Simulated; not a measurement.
# Offsets and T(E) for GaAs/AlAs, part 2 of 4

Wanted: offsets, T(E) and decay with thickness for GaAs/AlAs. The lead is GaAs zinc blende(001) and the layer set into it AlAs zinc blende(001), on a common net of side 4.066 Å (+0.0 % and +0.4 % against typed lattice constants near PBE's). Layer spacings come from each crystal relaxed along the normal on that net, and the joins take bond lengths estimated from both crystals. The first steps treat the bulk crystals alone. A measured valence offset exists (0.57 eV, GaAs higher) and is compared at the end.

PBE DFT, plane waves, PAW files (the session's first sound run).

So far. Step 3 (Band edges, strain 0, crystal GaAs zinc blende(001)): The searched edges give 0.154 eV, as on the mesh.

**5. The bulk crystal and its band edges, strain 0.0035, crystal AlAs zinc blende(001)**

The band edges of the next crystal.

File input.yaml:

```yaml
crystal:
  lattice:
    - [4.066, 0.0, 0.0]
    - [0.0, 4.066, 0.0]
    - [0.0, 0.0, 5.7040769852]
  atoms:
    - { symbol: Al, position: [0.0, 0.0, 0.0] }
    - { symbol: As, position: [0.5, 0.0, 0.25] }
    - { symbol: Al, position: [0.5, 0.5, 0.5] }
    - { symbol: As, position: [0.0, 0.5, 0.75] }
kpoints:
  mp_grid: { grid: [6, 6, 4] }
  band_path: { path: [VBM, CBM], npoints: 24 }
scf:
  occupations: { method: fixed }
  max_iter: 120
hamiltonian:
  xc: pbe
output:
  eigenvalues: true
checkpoint:
  write: AlAs.run
  compress: false
  write_wavefunctions: false
```

Command:

```bash
$ dft run input.yaml --threads 4 --pin off --max-ram 16384MiB --backend cpu --events-out ev --progress --plain --runs-dir out
```

Numbers of over 12 decimals in the logs are rounded to 6 here.

Log:

```text
[...]
Crystal: 4 atoms, lattice volume = 94.302 Å³
Basis set: ecut = 420 eV, 1875 PW (Γ)
Bands: 22, of which v1, the nominal top of the filled ones, is band 18 counted from 1 (17 counted from 0)
Symmetry: 16 space group operations
[...]
k-points: 30 of 144 (time reversal used)
[...]
SCF iter   1: F=—  HF=-10789.225045 eV  |F-HF|=—  |Δ(HF+E_count)|=         —  Δρ=1.75e-3  dr2=5.50e-3  ethr=1.77e-3  ⟨swp⟩=5.0  Hψ=2686  notcnv=0  defer=54
[...]
SCF iter   7: F=-10789.223219 eV  HF=-10789.223219 eV  |F-HF|=5.81e-9  |Δ(HF+E_count)|=   1.07e-7  Δρ=1.39e-6  dr2=1.86e-9  ethr=2.78e-10  ⟨swp⟩=5.6  Hψ=2440  notcnv=0
SCF 1 converged in 7 iterations: F = -10789.223219 eV  dr2 = 1.86e-9
[...]
SCF converged after 7 iterations
Free energy (F): -10789.223219 eV
[...]
Internal energy: -10789.223219 eV  (E = F + TS)
E sigma→0 (E₀):  -10789.223219 eV
Fermi energy:    5.974708 eV
[...]
--- Band table (eV; the first three rows and the last of 30) ---
  k-point 0: bands = [... 14 lower, 3.8342, 5.9369, 5.9369, 5.9747, 7.4335, 7.6980, 8.1985, 10.1758]
  k-point 1: bands = [... 14 lower, 4.0452, 4.5674, 5.4583, 5.4583, 7.7332, 8.6047, 9.1426, 9.5471]
  k-point 2: bands = [... 14 lower, 4.6422, 4.6422, 4.6422, 4.6422, 8.5077, 8.5077, 9.6329, 9.6329]
  k-point 29: bands = [... 14 lower, 2.9245, 2.9245, 3.2626, 3.2626, 10.3133, 10.3133, 11.4530, 11.4530]
```

It took 6.7 s on 4 threads of Arm Neoverse V1, shared host; peak memory 0.34 GiB.

This step gave:

```yaml
gap_on_the_k_mesh: 1.459 eV
gap_on_path: 1.459 eV, by band count; negative where bands overlap
```

Levels at VBM (eV): -5.28, -2.14, -2.14, -0.04, -0.04, 0.00, 1.46, 1.72, 2.22, 4.20.

The searched edges give 1.46 eV, as on the mesh.

**6. Transmission through the layer, stack GaAs 12 / AlAs 2, barrier thickness 2.86 Å**

This step: PBE DFT, plane waves, PAW files; ballistic transmission by layer matching, the first crystal as both leads.

System of this step: GaAs (12) / AlAs (2). The cell holds 14 atoms: 6 Ga, 7 As and 1 Al. Its edges and angles: a = 4.066 Å, b = 4.066 Å, c = 20.253 Å, α = 84.2°, β = 84.2°, γ = 90.0°. Regions: 0: GaAs, 12 atoms (6 Ga and 6 As); 1: AlAs, 2 atoms (1 Al and 1 As). The structure's axis is c.

The layer is set into the first crystal, whose middle serves as both leads. T(E) is solved over a window about the lead's gap, at the wavevectors (0, 0).

File input.yaml:

```yaml
crystal:
  lattice:
    - [4.066, 0.0, 0.0]
    - [0.0, 4.066, 0.0]
    - [2.033, 2.033, 20.0479174856]
  atoms:
    - { symbol: Ga, position: [0.0, 0.0, 0.0] }
    - { symbol: As, position: [0.4642608168, -0.0357391832, 0.0714783663] }
    - { symbol: Ga, position: [0.4285216337, 0.4285216337, 0.1429567326] }
    - { symbol: As, position: [-0.1072175495, 0.3927824505, 0.2144350989] }
    - { symbol: Ga, position: [-0.1429567326, -0.1429567326, 0.2859134652] }
    - { symbol: As, position: [0.3213040842, -0.1786959158, 0.3573918315] }
    - { symbol: Ga, position: [0.2855649011, 0.2855649011, 0.4288701978] }
    - { symbol: As, position: [-0.2501742821, 0.2498257179, 0.5003485641] }
    - { symbol: Ga, position: [-0.2859134652, -0.2859134652, 0.5718269304] }
    - { symbol: As, position: [0.1783473516, -0.3216526484, 0.6433052967] }
    - { symbol: Ga, position: [0.1426081685, 0.1426081685, 0.714783663] }
    - { symbol: As, position: [-0.3931310147, 0.1068689853, 0.7862620293] }
    - { symbol: Al, position: [-0.4285660696, -0.4285660696, 0.8571321392] }
    - { symbol: As, position: [0.0358686592, -0.4641313408, 0.9282626817] }
kpoints:
  mp_grid: { grid: [6, 6, 1] }
scf:
  occupations: { method: fermi_dirac, width: 0.02585 }
  max_iter: 120
hamiltonian:
  xc: pbe
output:
  eigenvalues: true
  transmission:
    leads: [[5, 7]]
    kpoints: [[0.0, 0.0]]
    e_range: [-1.58, 2.12]
    de: 0.05
  write_potential: true
  write_density: true
  volumetric_format: npy
```

Log:

```text
Warning: crystal.symmetry: narrowed to the stabiliser of the k-point mesh — unitary ops 4 → 1; excluded 3 operations that carry a point of the 6×6×1 mesh (shift [0, 0, 0]) off the mesh (the run samples exactly the mesh kpoints.mp_grid names, as under crystal.symmetry.detect: false, and its converged state has the mesh's symmetry, not the crystal's; ε∞, the Born charges and the force constants of a linear response (`dielectric:` by the response, `phonons.method: dfpt`) are averaged over those of the crystal's operations that the state keeps within a tolerance, where `mesh_tensors`, `unaveraged_element` or `gamma_mean_max_change_ev_ang2` stands beside them; [rest of the remark cut]
[...]
Crystal: 14 atoms, lattice volume = 331.439 Å³
Basis set: ecut = 420 eV, 6519 PW (Γ)
Bands: 112, of which v1, the nominal top of the filled ones, is band 93 counted from 1 (92 counted from 0)
Symmetry: 1 space group operations
k-points: 20 of 36 (time reversal used)
[...]
SCF iter   1: F=—  HF=-57233.710940 eV  |F-HF|=—  |Δ(HF+E_count)|=         —  Δρ=1.75e-3  dr2=1.91e-2  ethr=1.77e-3  ⟨swp⟩=6.0  Hψ=7953  notcnv=0  defer=18
[...]
SCF iter   9: F=-57233.701740 eV  HF=-57233.701740 eV  |F-HF|=3.03e-9  |Δ(HF+E_count)|=   3.37e-9  Δρ=9.10e-7  dr2=2.87e-9  ethr=2.29e-11  ⟨swp⟩=3.1  Hψ=5501  notcnv=0
SCF 1 converged in 9 iterations: F = -57233.701740 eV  dr2 = 2.87e-9
[...]
transmission: 4 of 26 steps passed
transmission: 12 of 26 steps passed
transmission: 20 of 26 steps passed
transmission: 26 of 26 steps passed
SCF converged after 9 iterations
Free energy (F): -57233.701740 eV
[...]
Internal energy: -57233.701707 eV  (E = F + TS)
E sigma→0 (E₀):  -57233.701724 eV
Entropy (-TS):   -0.000033 eV (-0.002 meV/atom)
Fermi energy:    7.524672 eV
[...]
--- Band table (eV; the first three rows and the last of 20) ---
  k-point 0: bands = [... 89 lower, 6.6348, 7.3252, 7.3253, 7.3277, 7.6943, 8.7457, 8.8795, 9.1350, ... 15 higher]
  k-point 1: bands = [... 89 lower, 6.7003, 6.7406, 6.8440, 7.2162, 9.0002, 9.0562, 9.1704, 9.2375, ... 15 higher]
  k-point 2: bands = [... 89 lower, 6.4721, 6.5045, 6.6468, 6.8430, 8.5116, 8.8366, 9.1388, 9.5120, ... 15 higher]
  k-point 19: bands = [... 89 lower, 4.7388, 4.7448, 4.8811, 4.8838, 8.8695, 9.0274, 9.1715, 9.3165, ... 15 higher]
--- Transmission ---
  basis      : 145 plane waves across, 26 finite elements along
  points     : 1, as listed
  energies   : 75 from -1.580000 to 2.120000 eV about the Fermi level, 0.050000 eV apart; the leads are filled to 0.000000 eV, and channels, transmission and decay are at 0.020000 eV
  crystal 0  : Ga1As1, at the sites [5, 7], period 2.8660 Å, over 18.63 Å; its Hamiltonian steps by up to 0.9 meV
    offset         : up to 0.0000 Å between an atom of the period and one for which it stands
    channels       : 0.000000e0 a spin
    conductance    : none, the energies end too early or step too widely for 300 K: set another output.transmission.e_range or a lower de, or, where they end at an eighth of basis.ecutwfc, a higher one
    slowest decay  : 0.0041 /Å at (0.0000, 0.0000)
  junction   : crystal 0 to crystal 0, 7.20 to 24.38 Å
    transmission   : 0.000000e0 a spin
[...]
```

Wall time 37 s (4 threads); peak memory 1.3 GiB; 2.3 min of CPU time.

Numbers from this step:

* free energy: -57233.7017 eV
* Fermi energy: 7.525 eV
* potential step in the lower lead: 0.9 meV
* slowest decay in the lead, at its filling level: 0.0041 Å⁻¹

One spin. Table of transmission, mean over the listed wavevectors by energy, zero at the Fermi level:

energy (eV), transmission, mean over the listed wavevectors and a bar:
```
   -1.380       2.83 ##############################
   -1.180       2.82 ##############################
   -0.980       2.80 ##############################
   -0.780       2.77 #############################
   -0.580       2.71 #############################
   -0.380       2.58 ###########################
   -0.180       1.78 ###################
    0.020       0.00 
    0.220       0.91 ##########
    0.420       0.92 ##########
    0.620       0.92 ##########
    0.820       0.93 ##########
    1.020       0.92 ##########
    1.220       0.43 #####
    1.420       1.52 ################
    1.620       2.27 ########################
    1.820       2.38 #########################
    1.920       2.39 #########################
    2.020       2.36 #########################
```

Lower lead, k parallel (0, 0); values up to 1.5 1/Å, a degenerate pair printed once or twice; energies at which all values exceed this have no row. Im kz of the slowest decaying states against energy, zero at the Fermi level:

```tsv
energy (eV)	decay 1 (Å⁻¹)	decay 2 (Å⁻¹)	decay 3 (Å⁻¹)	decay 4 (Å⁻¹)
-1.380	0.795	-	-	-
-1.180	0.766	-	-	-
-0.980	0.735	1.49	-	-
-0.780	0.703	1.48	-	-
-0.580	0.669	1.46	-	-
-0.380	0.634	1.45	-	-
-0.180	0.596	1.44	-	-
0.020	0.0041	0.121	0.121	0.556
0.220	0.173	0.173	0.513	1.41
0.420	0.207	0.207	0.466	1.39
0.620	0.230	0.230	0.413	1.38
0.820	0.247	0.247	0.351	1.36
1.020	0.259	0.259	0.275	1.35
1.220	0.166	0.267	0.267	1.33
1.420	0.0273	0.271	0.271	1.31
1.620	0.272	0.272	1.30	-
1.820	0.269	0.270	1.28	-
2.020	0.264	0.264	1.27	-
```

Lower lead, k parallel (0, 0). The Re kz of states that move upwards by energy, zero at the Fermi level:

```tsv
energy (eV)	channel 1 (Å⁻¹)	channel 2 (Å⁻¹)	channel 3 (Å⁻¹)
-1.58	-0.504	-0.504	-0.195
-1.43	-0.461	-0.461	-0.175
-1.33	-0.433	-0.433	-0.163
-1.18	-0.391	-0.391	-0.143
-1.08	-0.364	-0.364	-0.130
-0.93	-0.323	-0.323	-0.111
-0.83	-0.296	-0.296	-0.0985
-0.68	-0.254	-0.254	-0.0793
-0.58	-0.224	-0.224	-0.0665
-0.43	-0.176	-0.176	-0.0472
-0.28	-0.118	-0.118	-0.0275
-0.18	-0.0607	-0.0607	-0.0134
-0.03	-	-	-
0.02	-	-	-
0.07	0.0116	-	-
0.22	0.0328	-	-
0.32	0.0459	-	-
0.47	0.0654	-	-
0.57	0.0783	-	-
0.72	0.0978	-	-
0.82	0.111	-	-
0.97	0.131	-	-
1.12	0.150	-	-
1.22	0.164	-	-
1.37	-0.822	0.184	1.03
1.47	-0.734	0.198	-
1.62	-1.02	-0.649	0.220
1.72	-0.972	-0.603	0.235
1.87	-0.915	-0.543	0.258
1.97	-0.881	-0.506	0.275
2.12	-0.835	-0.451	0.305
```

At the listed wavevectors the lead's channels close after -0.13 eV and open again at +0.07 eV (grid energies). At +0.27 eV, 0.2 eV over the upper of these grid energies, the mean transmission is 0.91, and at -0.33 eV it is 2.5. In the worse lead the potential repeats within 0.9 meV, which the program lets pass.

**7. Transmission through the layer, stack GaAs 12 / AlAs 6, barrier thickness 8.57 Å**

System of this step: GaAs (12) / AlAs (6). The cell holds 18 atoms: 6 Ga, 9 As and 3 Al. Cell: a = 4.066 Å, b = 4.066 Å, c = 25.912 Å, α = 85.5°, β = 85.5°, γ = 90.0°. Regions: 0: GaAs, 12 atoms (6 Ga and 6 As); 1: AlAs, 6 atoms (3 Al and 3 As). The structure's axis is c.

A thicker layer on the same net, with the same lead.

File input.yaml:

```yaml
crystal:
  lattice:
    - [4.066, 0.0, 0.0]
    - [0.0, 4.066, 0.0]
    - [2.033, 2.033, 25.7519944708]
  atoms:
    - { symbol: Ga, position: [0.0, 0.0, 0.0] }
    - { symbol: As, position: [0.4721770601, -0.0278229399, 0.0556458798] }
    - { symbol: Ga, position: [0.4443541202, 0.4443541202, 0.1112917597] }
    - { symbol: As, position: [-0.0834688197, 0.4165311803, 0.1669376395] }
    - { symbol: Ga, position: [-0.1112917597, -0.1112917597, 0.2225835193] }
    - { symbol: As, position: [0.3608853004, -0.1391146996, 0.2782293991] }
    - { symbol: Ga, position: [0.3330623605, 0.3330623605, 0.333875279] }
    - { symbol: As, position: [-0.1947605794, 0.3052394206, 0.3895211588] }
    - { symbol: Ga, position: [-0.2225835193, -0.2225835193, 0.4451670386] }
    - { symbol: As, position: [0.2495935408, -0.2504064592, 0.5008129185] }
    - { symbol: Ga, position: [0.2217706009, 0.2217706009, 0.5564587983] }
    - { symbol: As, position: [-0.3060523391, 0.1939476609, 0.6121046781] }
    - { symbol: Al, position: [-0.3336385153, -0.3336385153, 0.6672770305] }
    - { symbol: As, position: [0.1386739352, -0.3613260648, 0.7226521297] }
    - { symbol: Al, position: [0.1109863856, 0.1109863856, 0.7780272288] }
    - { symbol: As, position: [-0.416701164, 0.083298836, 0.8334023279] }
    - { symbol: Al, position: [-0.4443887135, -0.4443887135, 0.888777427] }
    - { symbol: As, position: [0.0279237369, -0.4720762631, 0.9441525261] }
kpoints:
  mp_grid: { grid: [6, 6, 1] }
scf:
  occupations: { method: fermi_dirac, width: 0.02585 }
  max_iter: 120
hamiltonian:
  xc: pbe
output:
  eigenvalues: true
  transmission:
    leads: [[5, 7]]
    kpoints: [[0.0, 0.0]]
    e_range: [-1.58, 2.12]
    de: 0.05
  write_potential: true
  write_density: true
  volumetric_format: npy
  elf: true
```

Log:

```text
[...]
Crystal: 18 atoms, lattice volume = 425.741 Å³
Basis set: ecut = 420 eV, 8355 PW (Γ)
Bands: 134, of which v1, the nominal top of the filled ones, is band 111 counted from 1 (110 counted from 0)
Symmetry: 1 space group operations
k-points: 20 of 36 (time reversal used)
[...]
SCF iter   1: F=—  HF=-68022.943176 eV  |F-HF|=—  |Δ(HF+E_count)|=         —  Δρ=1.76e-3  dr2=3.50e-2  ethr=1.77e-3  ⟨swp⟩=5.9  Hψ=9816  notcnv=0  defer=41
[...]
SCF iter   9: F=-68022.930737 eV  HF=-68022.930737 eV  |F-HF|=3.42e-9  |Δ(HF+E_count)|=   1.77e-7  Δρ=1.14e-6  dr2=8.56e-9  ethr=4.50e-11  ⟨swp⟩=8.6  Hψ=9902  notcnv=0
SCF 1 converged in 9 iterations: F = -68022.930737 eV  dr2 = 8.56e-9
[...]
transmission: 4 of 33 steps passed
transmission: 12 of 33 steps passed
[...]
transmission: 33 of 33 steps passed
SCF converged after 9 iterations
Free energy (F): -68022.930737 eV
[...]
Internal energy: -68022.930737 eV  (E = F + TS)
E sigma→0 (E₀):  -68022.930737 eV
Entropy (-TS):   -0.000001 eV (-0.000 meV/atom)
Fermi energy:    7.371237 eV
[...]
--- Band table (eV; the first three rows and the last of 20) ---
  k-point 0: bands = [... 107 lower, 6.6077, 7.0370, 7.0580, 7.0582, 7.6603, 8.3568, 8.6762, 8.7467, ... 19 higher]
  k-point 1: bands = [... 107 lower, 6.6092, 6.6571, 6.7200, 6.9608, 8.7016, 8.7612, 8.8305, 8.9888, ... 19 higher]
  k-point 2: bands = [... 107 lower, 6.1469, 6.3085, 6.4574, 6.6138, 8.4629, 8.5377, 8.8709, 9.0119, ... 19 higher]
  k-point 19: bands = [... 107 lower, 4.5703, 4.5723, 4.6605, 4.6630, 8.5163, 8.6315, 8.8619, 8.9245, ... 19 higher]
--- Transmission ---
  basis      : 145 plane waves across, 33 finite elements along
  points     : 1, as listed
[...]
channels       : 1.000000e0 a spin
[...]
junction   : crystal 0 to crystal 0, 7.20 to 30.09 Å
    transmission   : 3.187656e-1 a spin
[...]
```

Wall time 59 s (4 threads); peak memory 1.8 GiB; 3.7 min of CPU time.

Numbers from this step:

```yaml
free_energy: -68022.9307 eV
fermi_energy: 7.371 eV
potential_step_in_the_lower_lead: 1.8 meV
```

One spin. Transmission, mean over the listed wavevectors against energy, zero at the Fermi level:

```tsv
energy (eV)	transmission, mean over the listed wavevectors
-1.58	2.76
-1.38	2.71
-1.23	2.62
-1.03	2.37
-0.88	2.07
-0.68	1.58
-0.53	1.21
-0.33	0.792
-0.18	0
0.02	0.319
0.17	0.452
0.37	0.491
0.52	0.506
0.72	0.517
0.87	0.489
1.02	0.921
1.07	0.759
1.22	0.723
1.32	1.74
1.42	1.29
1.57	1.90
1.77	2.17
1.87	2.21
1.92	2.19
2.12	1.74
```

Valence density in the ca plane at fractional y = 0.083, with atoms of Al and As within 0.2 Å of it. It is the smooth field of the valence electrons, not physical close to the nuclei.

Values in units of 1e0 e/Å³, 6 rows by 16 columns, each cell a mean:
```
2.2 0.1 0.0 0.1 0.2 0.6 0.3 0.1 0.0 0.2 0.5 0.2 0.1 0.0 0.1 0.6
0.3 0.4 0.1 0.1 0.1 0.3 0.2 0.1 0.1 0.2 0.5 0.3 0.1 0.0 0.1 2.3
0.4 3.1 0.4 0.1 0.0 0.1 0.2 0.3 0.2 0.2 0.2 0.1 0.1 0.1 0.1 0.9
0.4 3.3 0.5 0.1 0.0 0.0 0.3 0.6 0.4 0.2 0.1 0.0 0.1 0.2 0.5 0.3
0.4 0.4 0.2 0.1 0.1 0.1 0.2 0.4 0.3 0.1 0.1 0.0 0.1 0.3 1.7 0.3
3.7 0.1 0.0 0.1 0.2 0.3 0.2 0.1 0.1 0.2 0.2 0.1 0.1 0.2 0.5 0.3
```
Columns run along c (16.0 Å, from fractional 0.00 to 0.62 of the cell), rows up along a (4.1 Å).

ELF in the ca plane at fractional y = 0.083, with atoms of Al and As within 0.2 Å of it. It is the smooth field of the valence electrons, not physical close to the nuclei.

Ten even steps from '0' (0.01) to '9' (0.89), each cell a mean:
```
14667776321111124677765310002332599864200001
14567886421000014777667631000124899876420000
14667887421000014665457752000014788666652000
13567776421000014665457762000013676324764100
23456654211111124776667752000013675213775100
32333321112333323577766531000014787435764100
32221000013455322356654210001224899766652000
32221000023566321233321000012332599976421000
32222100013566321222200000024520048753200001
23444321113455322233310000024520203421000001
23566653212234322356542000013420026531000001
```
Columns run along c (16.0 Å, from fractional 0.33 to 0.95 of the cell), rows up along a (4.1 Å). Atoms in or near the plane, at fractional coordinates: Al at (0.78, 0.11), As at (0.83, 0.58).

Electrostatic potential energy in the ca plane at fractional y = 0.083, with atoms of Al and As within 0.2 Å of it. With pseudopotentials it is smooth inside the atoms' cores, unlike the true potential.

Values in eV, 6 rows by 16 columns, each cell a mean:
```
 -8   8  11  10   7  -5   1  10  11   6  -1   7  10  10   8   0
  3   3   9  10   9   3   5  10  10   6  -2   6   9  11   9  -3
  2  -5   2  10  10  10   7   6   8   8   8   9  10  10   8  -2
  2  -4   1   9  11  11   4  -3   3   6  10  11  10   7  -3   4
  1   2   8  10  10   9   7   2   5   6  10  11   9   4 -11   0
 -9   8  11  10   8   3   6   9   9   8   8  10  10   7  -4   4
```
Columns run along c (16.0 Å, from fractional 0.00 to 0.62 of the cell; values clipped at the 3rd and 97th percentile), rows up along a (4.1 Å).

At the listed wavevectors the lead's channels close after -0.23 eV and open again at -0.03 eV (grid energies). At +0.17 eV, 0.2 eV over the upper of these grid energies, the mean transmission is 0.45, and at -0.43 eV it is 0.99. In the worse lead the potential repeats within 1.8 meV, which the program lets pass.

[end of part 2 of 4]

[Logs are printed without paths, hosts, clocks, repeated set-up lines and the standing remarks that a program may print on its own settings, such as how far it seeks lower states.]

[Hosts, paths, dates, database ids (printed as entryN), source tags and the programs' standing remarks are cut or masked in the printed files.]
